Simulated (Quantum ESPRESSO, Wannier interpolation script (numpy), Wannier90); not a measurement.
# 1T TiI2 monolayer: anomalous Hall and Nernst conductivities from Wannier functions, part 3 of 3

Aim: the intrinsic anomalous Hall and Nernst conductivities of 1T TiI2 monolayer, and how far they are converged.

Quantum ESPRESSO and Wannier90; PBE, plane waves, spinors with spin–orbit coupling; Wannier interpolation.

So far. Step 3 (Relaxation): Over 1 geometries the lattice constant goes from 4.076 to 4.076 Å and the thickness between the outer atoms from 3.38 to 3.38 Å; the total force ends at 0.0048 eV/Å. Step 4 (Self-consistent run): The run ends ferromagnetic, in the typed pattern.

## 11. Berry-phase sums

Level of this step: Wannier interpolation of PBE plane-wave DFT on spinors with spin-orbit coupling, PseudoDojo norm-conserving fully relativistic potentials; rigid bands, intrinsic parts; majority spin along the axis (Wannier interpolation script (numpy)).

Now the model is summed over the zone. Several meshes show the convergence; the finer ones use the symmetry of the state to skip equivalent points.

A script takes Wannier90's subspace and gauge as they are, with no iterations of its own, and reads the exact spin matrices. Pairs of states closer than 0.02 eV are damped in the spin and orbital sums (the key broadening serves the optics alone). Meshes are rounded to multiples of the Wannier mesh, and the results are averaged over the point group, which imposes its zeros and equalities. The cell holds 16.4 Å along the normal, vacuum included. Logs give S/cm of that cell; tables and results give the sheet's conductance, and components with a current or field along the normal have no meaning. The axis is that of the majority spin, which the programs print as a positive magnetization.

berry.in reads:

```
seed = w
model = wannier90
reduce_mesh = true
fermi_energy = 0.74956
temperature = 100
threads = 4
electrons = 18
moments = -0.000 -0.000 1.608  -0.000 0.000 -0.013  -0.000 0.000 -0.013
meshes = 48 48 1  100 100 1  148 148 1
outer_window = -13.95 16.27
frozen_window = -13.95 3.17
broadening = 0.1
plane = -0.5 -0.5 -0.0  1 0 0  0 1 0
plane_points = 61
node_window = 0.2
node_mesh = 14
filled_bands = 18
```

Run with:

```bash
> python berry.py berry.in
```

What it wrote:

```text
Wannier interpolation of Berry-phase quantities

 bands 94, functions 28, k-points 16 (4 4 1), neighbours 8
 states in the outer window: 90 to 93; frozen: 25 to 27
 subspace: Omega_I = 39.6286 A^2 [...]; least singular value of the projections 2.40e-01; [...]; share on the trial orbitals 0.9533
 total spread 51.5498 A^2
   n      centre (A)                     spread (A^2)
   1    0.0000    0.0000    8.2250     3.2023
   2    0.0000    0.0000    8.2250     2.7694
   3    0.0000    0.0000    8.2250     1.2743
   4    0.0000    0.0000    8.2250     1.8075
   5    0.0000    0.0000    8.2250     1.2687
   6    0.0000    0.0000    8.2250     1.5848
[...]
sums are averaged over 12 operations of the point group (6 with time reversal)
 Fermi level of the model for 18 electrons at 100 K: 0.7572 eV (+8 meV from the typed one)
 model ready after 1 s

 anomalous Hall conductivity at the Fermi level (S/cm)
   mesh            T = 0: yz          zx          xy    |  T: yz          zx          xy       seconds   points summed
   48   48    1          0.0         0.0       287.2  |         0.0         0.0       267.7       1.0      2304
  100  100    1          0.0         0.0       293.1  |         0.0         0.0       269.4       0.5      1040
  148  148    1          0.0         0.0       277.0  |         0.0         0.0       267.0       1.0      2128
 mesh 48 48 1: spin Hall z:xy x:yz y:zx    -120.7       0.6       8.9; orbital    -381.8     -73.9     103.5; Nernst   0.000   0.000  -0.731
 mesh 100 100 1: spin Hall z:xy x:yz y:zx    -121.4       0.6       8.9; orbital    -381.6     -73.9     103.6; Nernst   0.000   0.000  -0.737
 mesh 148 148 1: spin Hall z:xy x:yz y:zx    -120.5       0.6       8.9; orbital    -381.9     -73.9     103.6; Nernst   0.000   0.000  -0.743
 largest part removed by the averaging on the shifted mesh 48 48 1 (noise of model and mesh): ahc 0, shc 0, ohc 0

 at the Fermi level, T = 100 K: states below 17.999, density of states 4.220 /eV a cell
 anomalous Nernst conductivity yz zx xy (A/(m K)):     0.000     0.000    -0.743
 plasma energies xx yy zz (eV):    0.967    0.967    0.000
 spin moment of the model (muB):    0.000    0.000    2.000
 orbital moment about the atoms (muB):   0.0000   0.0000  -0.0698
 spin Hall conductivity ((hbar/e) S/cm); rows current, columns field
   x         5.5        0.0        0.0
             0.0       -5.5        0.6
             0.0       -8.9        0.0
   y         0.0       -5.5       -0.6
            -5.5        0.0        0.0
             8.9        0.0        0.0
   z         0.0     -120.5        0.0
           120.5        0.0        0.0
             0.0        0.0        0.0
 orbital (atom-centred) Hall conductivity ((hbar/e) S/cm); rows current, columns field
   x      -195.5        0.0        0.0
             0.0      195.5      -73.9
             0.0     -103.6        0.0
   y         0.0      195.5       73.9
           195.5        0.0        0.0
           103.6        0.0        0.0
   z         0.0     -381.9        0.0
           381.9        0.0        0.0
             0.0        0.0        0.0
[...]
curvature map on 61 x 61 points: largest |Omega| x y z (A^2)        0.3        0.2      197.0

 touching points of neighbouring bands within 0.2 eV: 0 found (0 s; the search isn't exhaustive)
    k (fractional)              lower band  E-EF (eV)  Chern number

 hybrid Wannier centres of the lowest 18 bands of the model
   normal  place   least direct gap (eV)   Chern number
   b3      0.0          0.041                  2

 done after 6 s
```

The job ended after 6.8 s (4 threads of Arm Neoverse V1, shared host; peak memory 0.14 GiB; 15 s of CPU time).

The model follows the run's bands within 1.5 eV of the Fermi energy to 14 meV r.m.s. and 72 meV at worst, inside the 50 and 400 meV that were set as limits.

On the meshes from coarse to fine the Hall conductance at 100 K reads 1.137, 1.144 and 1.134 e²/h. The last step changes it by under 1 %, so at the Fermi energy the sum has settled for this model.

On the meshes from coarse to fine the spin Hall component z:xy at 100 K reads -0.513, -0.515 and -0.512 (hbar/e) e²/h. The last step changes it by under 1 %, so at the Fermi energy the sum has settled for this model.

Table of hybrid Wannier centre by k along the second vector; 7 of 18 lines; values in fraction of the first vector:

```
k along the second vector      1      2      3      4      5      6      7
                    0.000      0  0.282  0.298    0.3  0.307  0.332  0.333
                    0.050  0.066  0.282  0.298  0.304  0.307  0.332  0.334
                    0.100  0.129  0.283  0.298  0.306  0.313  0.332  0.335
                    0.150  0.177  0.286  0.299  0.306  0.324  0.332  0.339
                    0.200  0.222   0.29    0.3  0.308   0.33  0.333  0.361
                    0.250  0.255  0.293    0.3  0.309  0.332  0.333  0.389
                    0.300  0.267  0.293  0.301  0.311  0.333  0.334   0.39
                    0.350  0.275  0.291  0.303  0.312  0.333  0.334   0.39
                    0.400  0.285  0.292  0.304  0.312  0.333  0.335   0.39
                    0.450   0.29  0.293  0.306  0.312  0.333  0.335   0.39
                    0.500      0   0.29  0.295  0.308  0.311  0.333  0.335
                    0.550  0.007  0.042  0.289  0.296  0.308   0.31  0.333
                    0.600  0.068  0.168  0.291  0.301  0.307   0.31  0.333
                    0.650   0.15  0.279  0.303  0.306   0.31  0.334  0.334
                    0.700  0.071  0.281  0.299  0.303  0.309  0.333  0.334
                    0.750  0.063   0.28  0.301  0.302  0.308  0.333  0.333
                    0.800  0.088   0.28  0.301  0.305   0.31  0.333  0.334
                    0.850  0.093  0.279    0.3  0.305   0.31  0.332  0.334
                    0.900  0.075  0.278  0.299  0.304  0.308  0.332  0.333
                    0.950  0.041   0.28  0.298  0.302  0.307  0.332  0.333
                    1.000      0  0.282  0.298    0.3  0.307  0.332  0.333
```

The lowest 18 bands of the model come within 41 meV of the next, too close against the model's miss for its index to be trusted.

T = 100 K, mesh [148, 148, 1]. The anomalous Hall conductivity, xy by shift of the Fermi energy, zero at the neutral filling:

shift of the Fermi energy (eV), anomalous Hall conductivity, xy (e²/h) and a bar from the least value:
```
    -1.50       0.00 #####################
    -1.40       0.00 #####################
    -1.30       0.00 #####################
    -1.20       0.00 #####################
    -1.10       0.00 #####################
    -1.00       0.00 #####################
    -0.90       0.01 #####################
    -0.80       0.01 #####################
    -0.65       0.02 #####################
    -0.55      -0.49 #################
    -0.45       0.13 ######################
    -0.35       0.26 #######################
    -0.25       0.05 #####################
    -0.15      -0.11 ####################
    -0.05       0.28 #######################
     0.00       1.13 ##############################
     0.05       0.99 #############################
     0.15       0.11 ######################
     0.25       0.00 #####################
     0.35       0.00 #####################
     0.45       0.00 #####################
     0.55       0.00 #####################
     0.65       0.00 #####################
     0.80       0.00 #####################
     0.90       0.00 #####################
     1.00       0.07 #####################
     1.10      -0.82 ##############
     1.20      -2.50 
     1.30      -1.23 ##########
     1.40      -1.31 ##########
     1.50      -0.17 ###################
```

T = 100 K, mesh [148, 148, 1]. Table of spin Hall conductivity, z:xy by shift of the Fermi energy, zero at the neutral filling:

```
shift of the Fermi energy (eV)  spin Hall conductivity, z:xy ((hbar/e) e²/h)
                         -1.50                                         0.007
                         -1.40                                         0.007
                         -1.35                                         0.007
                         -1.25                                         0.007
                         -1.20                                         0.007
                         -1.10                                         0.007
                         -1.00                                         0.007
                         -0.95                                         0.006
                         -0.85                                         0.002
                         -0.75                                        -0.001
                         -0.70                                        -0.003
                         -0.60                                        -0.001
                         -0.55                                         0.112
                         -0.45                                         -0.06
                         -0.35                                        -0.124
                         -0.30                                        -0.085
                         -0.20                                         0.052
                         -0.10                                         0.013
                         -0.05                                        -0.138
                          0.00                                        -0.512
                          0.05                                        -0.456
                          0.10                                        -0.186
                          0.20                                             0
                          0.30                                         0.001
                          0.35                                         0.001
                          0.45                                         0.001
                          0.55                                             0
                          0.60                                        -0.001
                          0.70                                        -0.002
                          0.75                                        -0.003
                          0.85                                        -0.003
                          0.95                                         0.001
                          1.00                                         0.035
                          1.10                                          0.13
                          1.20                                         0.167
                          1.25                                         0.078
                          1.35                                        -0.061
                          1.40                                         -0.06
                          1.50                                        -0.028
```

Sign(Ω) log10(1 + |Ω|/Å²), Ω along z of the filled states over k along [1.0, 0.0, 0.0] and k along [0.0, 1.0, 0.0].

Values, 12 rows by 16 columns, each cell a mean:
```
-0.03 -0.04 -0.37 -0.33 -0.29 -0.39 -0.20 -0.04 -0.03 -0.05 -0.40 -0.67 -0.52 -0.76 -0.06 -0.04
-0.23 -0.09 -0.12 -0.12 -0.13 -0.13 -0.13 -0.07 -0.07 -0.17 -0.37 -1.51 -0.68 -0.90 -1.04 -0.38
-0.38 -0.21 -0.01  0.17  0.07 -0.03  0.00  0.17  0.08 -0.16 -0.34 -0.53 -0.63 -0.43 -0.83 -0.52
-0.34 -0.18 -0.08  0.08  0.13  0.08  0.08  0.11  0.14 -0.01 -0.12 -0.22 -0.42 -1.11 -1.06 -0.59
-0.36 -0.21 -0.08 -0.02  0.07  0.07  0.01  0.00  0.06  0.06 -0.02 -0.08 -0.21 -0.44 -0.05 -0.22
-0.04 -0.10 -0.02  0.16  0.11  0.07 -0.10 -0.26 -0.18  0.02  0.08  0.14  0.07 -0.10 -0.04 -0.03
-0.03 -0.04 -0.10  0.07  0.14  0.08  0.02 -0.18 -0.26 -0.10  0.07  0.11  0.16 -0.02 -0.10 -0.04
-0.22 -0.05 -0.44 -0.21 -0.08 -0.02  0.06  0.06  0.00  0.01  0.07  0.07 -0.02 -0.08 -0.21 -0.36
-0.59 -1.06 -1.11 -0.42 -0.22 -0.12 -0.01  0.14  0.11  0.08  0.08  0.13  0.08 -0.08 -0.18 -0.34
-0.52 -0.83 -0.43 -0.63 -0.53 -0.34 -0.16  0.08  0.17  0.00 -0.03  0.07  0.17 -0.01 -0.21 -0.38
-0.38 -1.04 -0.90 -0.68 -1.51 -0.37 -0.17 -0.07 -0.07 -0.13 -0.13 -0.13 -0.12 -0.12 -0.09 -0.23
-0.04 -0.06 -0.76 -0.52 -0.67 -0.40 -0.05 -0.03 -0.04 -0.20 -0.39 -0.29 -0.33 -0.37 -0.04 -0.03
```
Columns: k along [1.0, 0.0, 0.0] from -0.5 to 0.5; rows upwards: k along [0.0, 1.0, 0.0] from -0.5 to 0.5.

## 12. By hand

The log gives 267.1 S/cm for a cell 16.45 Å high. A sheet's conductance is that value times the height: 267.1 S/cm × 16.45×10⁻⁸ cm = 4.393×10⁻⁵ S. One quantum is e²/h = 3.874×10⁻⁵ S, so the sheet carries 1.134 e²/h, whatever the vacuum.

## 13. Results

```yaml
state: ferromagnetic
anomalous_hall_conductivity_at_100_k_sigma_xy: 1.134 e²/h
anomalous_nernst_conductivity_at_100_k: -1.2 nA/K, in doubt
spin_hall_conductivity_z_xy_spin_current_field_at_100_k: -0.512 (hbar/e) e²/h
wannier_functions: 28, miss along the path 14 meV r.m.s. near the Fermi energy
```

What this shows: At 100 K the intrinsic Hall conductivity of the sheet is 1.13 e²/h. The spin Hall conductivity z:xy is -0.512 (hbar/e) e²/h. In doubt: the Nernst value (not checked against a second model). A shift of the Fermi energy by ±0.1 eV moves the largest component between -0.023 and 1.13 e²/h, so doping, disorder or another functional can change it much. The curvature on the map reaches about 197 Å². In the results only the spin Hall component with the spin along the moments is given; where spin–orbit splittings are small, it also hangs on the damping of close pairs (0.02 eV here). Only the intrinsic part is computed; wherever there are carriers, scattering adds side-jump and skew parts of either sign. The typed magnetic state was kept; it was not shown to be the lowest, and a real sample may order otherwise. Without a Hubbard U, semilocal functionals describe the d shells of such compounds poorly.

[Logs and program files are shortened in this print: banners, set-up blocks, solver, clock and traceback lines can be left out without a mark of their own.]

[Logs are printed without paths, hosts, clocks, repeated set-up lines and the standing remarks that a program may print on its own settings, such as how far it seeks lower states.]

[Hosts, paths, dates, database ids (printed as entryN), source tags and the programs' standing remarks are cut or masked in the printed files.]

[Where a cell is said to come from a database of computed structures, the database is the Materials Project.]

[Lattice constants of own cells that a recipe calls measured were typed without a cited source.]

[This study's Quantum ESPRESSO runs used version 7.5.]
